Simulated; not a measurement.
# NaP3 (built on the sites of a database entry of NaN3): a soft mode frozen in

Which phase does NaP3 (built on the sites of a database entry of NaN3) fall into along its unstable mode, and how much energy does it gain?

Calculated with an electronic-structure code; DFT PBEsol, scalar-relativistic, plane waves, PAW.

The structure was built from a prototype and need not be the compound's stable phase.

## (1) Set-up

It takes space group Pm-3m (No. 221, cubic). The conventional cell has a = 3.958 Å, b = 3.958 Å, c = 3.958 Å, α = 90.00°, β = 90.00°, γ = 90.00°. Nearest to Na lie 12 P at 2.80 Å. Nearest to P lie 8 P at 2.80 Å and 4 Na at 2.80 Å. Farther neighbours are not listed.

Structure file:

```cif
data_structure
_symmetry_space_group_name_H-M 'Pm-3m'
_symmetry_Int_Tables_number 221
_cell_length_a 3.9575
_cell_length_b 3.9575
_cell_length_c 3.9575
_cell_angle_alpha 90.000
_cell_angle_beta 90.000
_cell_angle_gamma 90.000
_cell_volume 61.98
loop_
_atom_site_label
_atom_site_type_symbol
_atom_site_symmetry_multiplicity
_atom_site_Wyckoff_symbol
_atom_site_fract_x
_atom_site_fract_y
_atom_site_fract_z
_atom_site_occupancy
Na1 Na 1 a 0.00000 0.00000 0.00000 1
P1 P 3 c 0.00000 0.50000 0.50000 1
```

## (2) Response at finite wavevector

The cell comes from relaxations at this level that are not shown. Stability and thermal properties need the whole zone. Linear response on a 4×4×4 q mesh gives force constants as far as a supercell of that size would.

Input file input.yaml:

```yaml
crystal:
  lattice:
    - [3.9575023488, 0.0, 0.0]
    - [0.0, 3.9575023488, 0.0]
    - [0.0, 0.0, 3.9575023488]
  atoms:
    - { symbol: Na, position: [0.0, 0.0, 0.0] }
    - { symbol: P, position: [0.0, 0.5, 0.5] }
    - { symbol: P, position: [0.5, 0.5, 0.0] }
    - { symbol: P, position: [0.5, 0.0, 0.5] }
kpoints:
  mp_grid: { grid: [12, 12, 12] }
hamiltonian:
  xc: pbesol
scf:
  occupations: { method: methfessel_paxton, width: 0.2 }
output:
  eigenvalues: true
phonons:
  method: dfpt
  qmesh: [4, 4, 4]
  temperatures: { t_max: 1000, t_step: 50 }
  qpath:
    path:
      - [[0.0, 0.0, 0.0], [0.0, 0.5, 0.0], [0.5, 0.5, 0.0], [0.0, 0.0, 0.0], [0.5, 0.5, 0.5], [0.0, 0.5, 0.0]]
      - [[0.5, 0.5, 0.5], [0.5, 0.5, 0.0]]
    npoints: 10
```

Started as:

```bash
dft run input.yaml --threads 8 --pin off --max-ram 14336MiB --backend cpu --events-out ev --progress --plain --runs-dir out
```

Numbers of over 12 decimals in the logs are rounded to 6 here.

Log:

```text
Engine: dft, aarch64-unknown-linux-gnu
Pseudopotentials: kind: paw
Pseudopotential: Na, paw, valence charge 9, recommended cutoff 420 eV (normal), Na.paw
Pseudopotential: P, paw, valence charge 5, recommended cutoff 420 eV (normal), P.paw
Functional definition: PBEsol
  exchange = pbesol_x
  correlation = pbesol_c
Crystal: 4 atoms, lattice volume = 61.982 Å³
Basis set: ecut = 420 eV, 1213 PW (Γ), exchange–correlation on 54×54×54 points (8 copies of the dense FFT grid, shifted against one another)
Bands: 16, of which v1, the nominal top of the filled ones, is band 12 counted from 1 (11 counted from 0)
Symmetry: 48 space group operations
k-points: 84 of 1728
Non-local potential: Na, projectors of the file, l = 0: 3, l = 1: 2, l = 2: 1
Non-local potential: P, projectors of the file, l = 0: 2, l = 1: 2, l = 2: 2
PAW form: soft (Blöchl's): semilocal exchange-correlation on the pseudo side does not see the compensation charge
PAW frozen core: Na, regenerated for the run's functional, and the local potential with it (the file was generated under x = pbe(κ = 0.804, μ = 0.219515), c = pbe(β = 0.066725))
PAW frozen core: P, regenerated for the run's functional, and the local potential with it (the file was generated under x = pbe(κ = 0.804, μ = 0.219515), c = pbe(β = 0.066725))
PAW one-centre angular grid: Na, 110 points (default); XC on 64 Gauss nodes
PAW one-centre angular grid: P, 110 points (default); XC on 64 Gauss nodes
Initial density: superposition of atomic densities (neutral atoms: chi_scale 0, normalization atom), corrected by the library's trained network
Initial wavefunctions: pseudopotential atomic-orbital guess
Functional: x = pbesol(κ = 0.804, μ = 0.123457), c = pbesol(β = 0.046)
SCF iter   1: F=—  HF=-3694.673693 eV  |F-HF|=—  |Δ(HF+E_count)|=         —  Δρ=2.66e-3  dr2=2.82e-3  ethr=1.77e-3  ⟨swp⟩=6.2  Hψ=7860  notcnv=0
preconditioner: auto → Kerker (q_TF=auto, 2.329 Å⁻¹)  [metal: Δε(μ)=0.016 eV  Ē_g=8.048 eV  σ=0.200 eV  W_gap=0.07  n_scr=18 (ndim 8)  ℏωp=18.9 eV  f_vac=0.000  D(μ)=2.23/eV (n_scr^D=18)]
SCF iter   2: F=—  HF=-3694.671962 eV  |F-HF|=—  |Δ(HF+E_count)|=   1.73e-3  S|Δr|=    0.00e0  Δρ=1.36e-3  dr2=9.64e-4  ethr=1.18e-5  ⟨swp⟩=2.0  Hψ=3025  notcnv=0
SCF iter   3: F=—  HF=-3694.671898 eV  |F-HF|=—  |Δ(HF+E_count)|=   6.41e-5  S|Δr|=    0.00e0  Δρ=3.47e-4  dr2=1.28e-4  ethr=4.02e-6  ⟨swp⟩=2.0  Hψ=1689  notcnv=0
SCF iter   4: F=—  HF=-3694.671877 eV  |F-HF|=—  |Δ(HF+E_count)|=   2.14e-5  S|Δr|=    0.00e0  Δρ=9.07e-5  dr2=4.76e-6  ethr=5.33e-7  ⟨swp⟩=2.5  Hψ=2174  notcnv=0
SCF iter   5: F=—  HF=-3694.671876 eV  |F-HF|=—  |Δ(HF+E_count)|=   6.38e-7  S|Δr|=    0.00e0  Δρ=4.38e-5  dr2=1.28e-6  ethr=1.98e-8  ⟨swp⟩=2.0  Hψ=1871  notcnv=0
SCF iter   6: F=—  HF=-3694.671874 eV  |F-HF|=—  |Δ(HF+E_count)|=   1.84e-6  S|Δr|=    0.00e0  Δρ=9.66e-6  dr2=3.13e-8  ethr=5.32e-9  ⟨swp⟩=2.0  Hψ=2284  notcnv=0
SCF iter   7: F=—  HF=-3694.671874 eV  |F-HF|=—  |Δ(HF+E_count)|=   1.37e-8  S|Δr|=    0.00e0  Δρ=2.23e-6  dr2=1.90e-9  ethr=1.31e-10  ⟨swp⟩=2.0  Hψ=2007  notcnv=0
SCF iter   8: F=—  HF=-3694.671874 eV  |F-HF|=—  |Δ(HF+E_count)|=  6.32e-10  S|Δr|=    0.00e0  Δρ=1.86e-7  dr2=1.95e-11  ethr=7.91e-12  ⟨swp⟩=2.4  Hψ=2216  notcnv=0
SCF iter   9: F=-3694.671874 eV  HF=-3694.671874 eV  |F-HF|=9.09e-13  |Δ(HF+E_count)|=  7.28e-12  S|Δr|=    0.00e0  Δρ=1.90e-8  dr2=2.00e-13  ethr=1.00e-12  ⟨swp⟩=8.2  Hψ=7577  notcnv=0
SCF 1 converged in 9 iterations: F = -3694.671874 eV  dr2 = 2.00e-13
  greatest PAW one-centre occupation: 0.999 electrons in one spin orbital (limit 2), on the Na atom at site 0 (counted from 0), in its partial waves of l = 0
Initial density: read from a saved state, or passed on in memory by an earlier SCF of this step, an earlier step, the calling program or the single point that the run made first
iter 1 solved again at ethr=4.35e-8 eV; its pass at ethr=3.10e-3 eV (dr2=1.04e-5 eV) is discarded
SCF iter   1: F=—  HF=-3694.671875 eV  |F-HF|=—  |Δ(HF+E_count)|=         —  Δρ=2.26e-7  dr2=1.04e-11  ethr=4.35e-8  ⟨swp⟩=4.5  Hψ=12784  notcnv=0
eigensolver tolerance schedule: the retry pair's looser diagonalisation over-reported the residual by 999437.64 of it (diagonalisation noise at an unbounded share of the residual, at the tolerance the schedule requests for it); recorded, not acted on — ethr = c·dr2/N_el stays at c = 1.0e-1
preconditioner: auto → Kerker (q_TF=auto, 2.329 Å⁻¹)  [metal: Δε(μ)=0.023 eV  Ē_g=8.047 eV  σ=0.200 eV  W_gap=0.10  n_scr=18 (ndim 8)  ℏωp=18.9 eV  f_vac=0.000  D(μ)=2.22/eV (n_scr^D=18)]
SCF iter   2: F=—  HF=-3694.671874 eV  |F-HF|=—  |Δ(HF+E_count)|=   3.35e-7  S|Δr|=    0.00e0  Δρ=1.65e-7  dr2=5.73e-12  ethr=1.00e-12  ⟨swp⟩=4.3  Hψ=6933  notcnv=0
SCF iter   3: F=-3694.671874 eV  HF=-3694.671874 eV  |F-HF|=4.09e-12  |Δ(HF+E_count)|=  1.36e-12  S|Δr|=    0.00e0  Δρ=9.32e-8  dr2=1.88e-12  ethr=1.00e-12  ⟨swp⟩=2.0  Hψ=2266  notcnv=0
SCF 2 converged in 3 iterations: F = -3694.671874 eV  dr2 = 1.88e-12
phonons: the bands overlap, so this run is a metal and interpolates without the dipole-dipole term. If the crystal is really an insulator or semiconductor, its LO-TO splitting is missing
NSCF: frozen V_eff on 84 k-points
NSCF: frozen V_eff on 343 k-points
DFPT response loops at q = (0, 0, 0) (fractional): preconditioner auto → Kerker (q_TF=auto, 2.329 Å⁻¹) (partly filled bands, converged f_vac=0.000); β = 1.00, the filter's whole step (`scf.mixing.beta` (0.50) is not read by the response loops under this deck's `scf.mixing.preconditioner`; to damp them name `kerker` or `kerker_dos`, under which they read `scf.mixing.beta`, and type it under 1.00, their step now; both keys bind the ground state too); Broyden in place of MSR1
NSCF: frozen V_eff on 1176 k-points
DFPT response loops at q = (0, 0, 0.25) (fractional): mixed as the last ones told, above
NSCF: frozen V_eff on 686 k-points
DFPT response loops at q = (0, 0, -0.5) (fractional): mixed as the last ones told, above
NSCF: frozen V_eff on 2016 k-points
DFPT response loops at q = (0, 0.25, 0.25) (fractional): mixed as the last ones told, above
NSCF: frozen V_eff on 1176 k-points
DFPT response loops at q = (0, 0.25, -0.5) (fractional): mixed as the last ones told, above
NSCF: frozen V_eff on 686 k-points
DFPT response loops at q = (0, -0.5, -0.5) (fractional): mixed as the last ones told, above
NSCF: frozen V_eff on 3456 k-points
DFPT response loops at q = (0.25, 0.25, 0.25) (fractional): mixed as the last ones told, above
NSCF: frozen V_eff on 2016 k-points
DFPT response loops at q = (0.25, 0.25, -0.5) (fractional): mixed as the last ones told, above
NSCF: frozen V_eff on 1176 k-points
DFPT response loops at q = (0.25, -0.5, -0.5) (fractional): mixed as the last ones told, above
NSCF: frozen V_eff on 686 k-points
DFPT response loops at q = (-0.5, -0.5, -0.5) (fractional): mixed as the last ones told, above
SCF converged after 9 iterations
Stability not checked: this state was not tested for a lower state beside it, because cold or Methfessel-Paxton smearing, or corrected tetrahedra, fill the levels in a way that the test cannot read (fill_not_monotonic; see scf.lower_state_search)
Free energy (F): -3694.671874 eV
Harris-Foulkes:  -3694.671874 eV  (|F-HF|=9.09e-13)
Internal energy: -3694.667891 eV  (E = F + TS)
E sigma→0 (E₀):  -3694.670879 eV
Entropy (-TS):   -0.003983 eV (-0.996 meV/atom)
Fermi energy:    9.048231 eV
--- Per-component energies (eV) ---
  E_band       = -120.923192
  E_kinetic    = 327.656040
  E_local      = -1334.442262  (includes V_loc(G=0)·N_el)
  E_nonlocal   = 218.244893
  E_hartree    = 479.778158
  E_xc         = -220.449291
  E_vxc        = -230.734768  (∫ρ·V_xc dr)
  E_paw        = -1915.295184  (= ΣΔE_a)
  E_vpaw       = -61.203403  (= ΣTr[D̂ρ^β])
  E_aug_tail   = -0.000005  (compensation charges beyond the density's cutoff)
  E_ewald      = -1250.353222
  E_core_change = 0.192982  (= ΣΔE_core)
  E_smearing   = -0.003983  (= −TS)
  E_closure    = -0.000000  (closes the sum)
  Σ components = -3694.671874   (vs F -3694.671874, Δ=0.00e0)
--- Band table (eV; the first three rows and the last of 84) ---
  k-point 0: bands = [... 8 lower, 4.1253, 4.1253, 9.9796, 9.9796, 9.9796, 10.3044, 12.8823, 12.8823]
  k-point 1: bands = [... 8 lower, 4.1732, 4.4728, 9.7351, 9.8163, 9.8163, 10.4868, 12.5830, 12.5830]
  k-point 2: bands = [... 8 lower, 4.3145, 5.1851, 9.1659, 9.3514, 9.3514, 10.9577, 11.9875, 12.2129]
  k-point 83: bands = [... 8 lower, 3.5805, 3.5805, 3.5805, 10.4903, 13.6439, 13.6439, 13.7850, 13.7850]
--- Phonons (Γ-DFPT): 3 representative perturbations + reference (Σ response iterations 9) ---
  ASR residual: 1.752e-5 → 0.000e0 eV/Å²; symmetrization residual: 7.551e-6 eV/Å²
  ASR residual per site (eV/Å²): 1.75e-5 3.87e-6 3.87e-6 3.87e-6
  Γ frequencies (cm⁻¹): -146.44 -146.44 -146.44 0.00 0.00 0.00 141.51 141.51 141.51 301.31 301.31 301.31
--- Phonons (arbitrary-q DFPT): 10 irreducible q on the 4×4×4 mesh ---
  q = [0.0000, 0.0000, 0.0000] (star 1, of the zone-centre solve; hermiticity 2.80e-6, symmetrization 1.42e-12): -146.44 -146.44 -146.44 -0.00 0.00 0.00 141.51 141.51 141.51 301.31 301.31 301.31
  q = [0.0000, 0.0000, 0.2500] (star 6, 7 solved perturbations in 3612 linear systems a pass and spin channel, the states on 588 of 1728 k-point pairs; hermiticity 2.66e-6, symmetrization 6.59e-13): -180.60 -180.60 -153.96 50.30 50.30 119.11 144.95 150.90 150.90 284.25 290.95 290.95
  q = [0.0000, 0.0000, -0.5000] (star 3, 7 solved perturbations in 2107 linear systems a pass and spin channel, the states on 343 of 1728 k-point pairs; hermiticity 3.15e-6, symmetrization 9.55e-13): -163.81 -163.81 -99.88 -37.18 -37.18 137.74 137.74 192.29 192.45 248.16 275.96 275.96
  q = [0.0000, 0.2500, 0.2500] (star 12, 7 solved perturbations in 6132 linear systems a pass and spin channel, the states on 1008 of 1728 k-point pairs; hermiticity 2.58e-6, symmetrization 5.99e-14): -223.87 -159.49 -148.55 62.30 71.47 79.68 121.71 161.39 178.57 265.36 278.13 300.81
  q = [0.0000, 0.2500, -0.5000] (star 12, 12 solved perturbations on 588 of 1728 k-point pairs; hermiticity 2.94e-6, symmetrization 7.30e-14): -179.11 -157.14 -99.29 -95.69 93.28 113.96 114.73 158.16 201.80 265.32 275.64 291.26
  q = [0.0000, -0.5000, -0.5000] (star 3, 7 solved perturbations in 2107 linear systems a pass and spin channel, the states on 343 of 1728 k-point pairs; hermiticity 2.52e-6, symmetrization 7.22e-14): -162.59 -162.21 -150.27 -145.40 101.52 101.52 134.79 134.79 211.67 247.60 300.46 300.46
  q = [0.2500, 0.2500, 0.2500] (star 8, 3 solved perturbations in 3600 linear systems a pass and spin channel, the states on 1728 of 1728 k-point pairs; hermiticity 2.28e-6, symmetrization 4.96e-13): -152.47 -143.12 -143.12 -93.94 -93.94 121.81 183.94 183.94 194.31 249.50 296.48 296.48
  q = [0.2500, 0.2500, -0.5000] (star 12, 7 solved perturbations in 6132 linear systems a pass and spin channel, the states on 1008 of 1728 k-point pairs; hermiticity 2.57e-6, symmetrization 2.92e-13): -169.91 -165.87 -126.32 -124.22 -66.39 -44.43 176.35 195.60 203.52 278.34 286.80 289.79
  q = [0.2500, -0.5000, -0.5000] (star 6, 7 solved perturbations in 3612 linear systems a pass and spin channel, the states on 588 of 1728 k-point pairs; hermiticity 3.29e-6, symmetrization 7.26e-14): -188.67 -177.09 -144.50 -144.50 -121.77 -114.43 198.92 198.92 211.65 277.28 297.90 297.90
  q = [-0.5000, -0.5000, -0.5000] (star 1, 3 solved perturbations in 735 linear systems a pass and spin channel, the states on 343 of 1728 k-point pairs; hermiticity 2.23e-6, symmetrization 1.32e-12): -216.78 -216.78 -216.78 -193.82 -132.37 -132.37 211.93 211.93 211.93 294.70 294.70 294.70
  sum rule: each row above includes the acoustic sum rule's correction from the zone centre's row sums; it moved no ω² by more than (0.46 cm⁻¹)²
  mesh force constants: q→R imaginary residual 2.66e-18; ASR residual 1.752e-5 → 0.000e0 eV/Å²; symmetrization residual 3.997e-15 eV/Å²
  interpolated dispersion: 62 rows × 12 modes
  density of states and harmonic sums: on the 16×16×16 q-mesh, interpolated from the force constants of a 4×4×4 supercell (no non-analytic term)
  largest difference from the sums on the solved wave vectors: F 4.82e-2 eV, S 6.05e-5 and C_V 1.32e-5 eV/K
  zero-point energy: 0.092713 eV/cell   skipped modes (ω ≤ 0): 726, of them read as no rigid motion or as one in doubt: 723 (4.372e0 modes/cell left out, lowest -223.87 cm⁻¹)   left out of the sums: 3.64e-1 of the cell's modes: C_V's classical limit lies that fraction below 3 k_B per atom; for a crystal, a wire or a layer, F and S can be off by more, and a phonons.interpolated_qmesh denser along its periods is the remedy for the sampling
```

Wall time 6 min (8 threads of Arm Neoverse V2, shared host); peak memory 3.9 GiB; 45 min of CPU time.

Numbers from this step:

| Item | Value |
| --- | --- |
| volume per atom | 15.50 Å³ |
| gap on the k-mesh | 0 eV |
| sum-rule residual before enforcement | 1.75e-5 eV/Å² |
| lowest frequency on the path | -223.9 cm⁻¹ |
| point group | m-3m |
| highest frequency on the path or at a solved wavevector | 302.4 cm⁻¹ |
| highest optical mode at the zone centre (no LO-TO term) | 301.3 cm⁻¹ |
| lowest optical zone-centre mode | -146.4 cm⁻¹ |
| lowest mode on the q mesh (acoustic modes at Γ apart) | -223.9 cm⁻¹ |

Frequencies (cm⁻¹) solved at each irreducible wavevector; negative means imaginary. Frequencies by wavevector, by row:

| q in reciprocal lattice units | star | mode 1 | mode 2 | mode 3 | mode 4 | mode 10 | mode 11 | mode 12 |
| --- | --- | --- | --- | --- | --- | --- | --- | --- |
| 0 0 0 | 1 | -146.4 | -146.4 | -146.4 | 0 | 301.3 | 301.3 | 301.3 |
| 0 0 0.25 | 6 | -180.6 | -180.6 | -154 | 50.3 | 284.2 | 290.9 | 290.9 |
| 0 0 -0.5 | 3 | -163.8 | -163.8 | -99.9 | -37.2 | 248.2 | 276 | 276 |
| 0 0.25 0.25 | 12 | -223.9 | -159.5 | -148.6 | 62.3 | 265.4 | 278.1 | 300.8 |
| 0 0.25 -0.5 | 12 | -179.1 | -157.1 | -99.3 | -95.7 | 265.3 | 275.6 | 291.3 |
| 0 -0.5 -0.5 | 3 | -162.6 | -162.2 | -150.3 | -145.4 | 247.6 | 300.5 | 300.5 |
| 0.25 0.25 0.25 | 8 | -152.5 | -143.1 | -143.1 | -93.9 | 249.5 | 296.5 | 296.5 |
| 0.25 0.25 -0.5 | 12 | -169.9 | -165.9 | -126.3 | -124.2 | 278.3 | 286.8 | 289.8 |
| 0.25 -0.5 -0.5 | 6 | -188.7 | -177.1 | -144.5 | -144.5 | 277.3 | 297.9 | 297.9 |
| -0.5 -0.5 -0.5 | 1 | -216.8 | -216.8 | -216.8 | -193.8 | 294.7 | 294.7 | 294.7 |

Interpolated from a 4×4×4 q mesh. Phonon branches along the path, in cm⁻¹:

| point | branch 1 | branch 2 | branch 3 | branch 4 | branch 9 | branch 10 | branch 11 | branch 12 |
| --- | --- | --- | --- | --- | --- | --- | --- | --- |
| Γ | -146 | -146 | -146 | 0 | 142 | 301 | 301 | 301 |
| halfway | -181 | -181 | -154 | 50 | 151 | 284 | 291 | 291 |
| X | -164 | -164 | -100 | -37 | 192 | 248 | 276 | 276 |
| halfway | -179 | -157 | -99 | -96 | 202 | 265 | 276 | 291 |
| M | -163 | -162 | -150 | -145 | 212 | 248 | 300 | 300 |
| halfway | -224 | -160 | -148 | 62 | 179 | 265 | 278 | 301 |
| Γ | -146 | -146 | -146 | 0 | 142 | 301 | 301 | 301 |
| halfway | -152 | -143 | -143 | -94 | 194 | 250 | 296 | 296 |
| R | -217 | -217 | -217 | -194 | 212 | 295 | 295 | 295 |
| halfway | -170 | -166 | -126 | -124 | 204 | 278 | 287 | 290 |
| X | -164 | -164 | -100 | -37 | 192 | 248 | 276 | 276 |
| jump to R | -217 | -217 | -217 | -194 | 212 | 295 | 295 | 295 |
| halfway | -189 | -177 | -144 | -144 | 212 | 277 | 298 | 298 |
| M | -163 | -162 | -150 | -145 | 212 | 248 | 300 | 300 |

Symmetry leaves 10 wavevectors to solve. The lowest mode among them, the acoustic zeros apart, lies at q = (0, 0.25, 0.25) and is imaginary, 223.9i cm⁻¹, so the energy falls along it.

## (3) The mode frozen in, largest atomic shift 0 Å

The mode followed lies at q = (-0.5, -0.5, -0.5) with frequency 216.8i cm⁻¹ and is 3-fold degenerate, one of the unstable modes though not the softest. At small amplitude the distorted cell has space group no. 139 by a symmetry search on the positions. The undistorted cell that holds it gives the zero of energy on the same k mesh.

System of this step: NaP3 (built on the sites of a database entry of NaN3). Symmetry: Pm-3m, No. 221, cubic system. Conventional cell: a = 3.958 Å, b = 3.958 Å, c = 3.958 Å, α = 90.00°, β = 90.00°, γ = 90.00°. Nearest to Na lie 12 P at 2.80 Å. Nearest to P lie 4 Na at 2.80 Å and 8 P at 2.80 Å. Farther neighbours are not listed.

Input file input.yaml:

```yaml
crystal:
  lattice:
    - [3.9575023488, 3.9575023488, 0.0]
    - [3.9575023488, 0.0, 3.9575023488]
    - [3.9575023488, 0.0, -3.9575023488]
  atoms:
    - { symbol: Na, position: [0.0, 0.0, 0.0] }
    - { symbol: Na, position: [0.0, 0.5, 0.5] }
    - { symbol: P, position: [0.5, 0.5, 0.0] }
    - { symbol: P, position: [0.5, 0.0, 0.5] }
    - { symbol: P, position: [0.5, 0.5, 0.5] }
    - { symbol: P, position: [0.5, 0.0, 0.0] }
    - { symbol: P, position: [0.0, 1.0, 0.5] }
    - { symbol: P, position: [0.0, 0.5, 0.0] }
kpoints:
  mp_grid: { grid: [10, 10, 10] }
hamiltonian:
  xc: pbesol
scf:
  occupations: { method: methfessel_paxton, width: 0.2 }
output:
  forces: true
  stress: true
  eigenvalues: true
```

Log:

```text
[...]
Crystal: 8 atoms, lattice volume = 123.963 Å³
Basis set: ecut = 420 eV, 2421 PW (Γ), exchange–correlation on 80×80×80 points (8 copies of the dense FFT grid, shifted against one another)
Bands: 32, of which v1, the nominal top of the filled ones, is band 24 counted from 1 (23 counted from 0)
Symmetry: 96 space group operations
[...]
k-points: 47 of 1000
[...]
k-point 0: bands = [... 20 lower, 4.1244, 9.9833, 9.9833, 9.9833, 10.2996, 10.4942, 12.8810, 12.8810, ... 4 higher]
  k-point 1: bands = [... 20 lower, 4.4164, 9.6556, 9.6556, 10.0395, 10.4943, 10.6643, 12.2526, 12.7332, ... 4 higher]
  k-point 2: bands = [... 20 lower, 5.1217, 8.8644, 8.8644, 10.2075, 10.8682, 11.1597, 11.2675, 12.3116, ... 4 higher]
  k-point 46: bands = [... 20 lower, 7.3669, 7.4477, 8.0664, 8.2178, 9.2373, 9.2644, 9.2860, 10.3680, ... 4 higher]
[key lines of the parts left out:]
SCF converged after 7 iterations
Free energy (F): -7389.361748 eV
Fermi energy:    9.031886 eV
P = ⅓ Tr σ = 0.2218 GPa (2.218 kbar)
```

It took 1.3 s on 8 threads; peak memory 0.58 GiB; 9 s of CPU time.

Numbers from this step:

- pressure: 0.2218 GPa
- energy from the undistorted cell: 0 meV/atom

The run ends at a pressure of 0.22 GPa.

[end of part 1 of 3]

[Logs are printed without paths, hosts, clocks, repeated set-up lines and the standing remarks that a program may print on its own settings, such as how far it seeks lower states.]

[Hosts, paths, dates, database ids (printed as entryN), source tags and the programs' standing remarks are cut or masked in the printed files.]
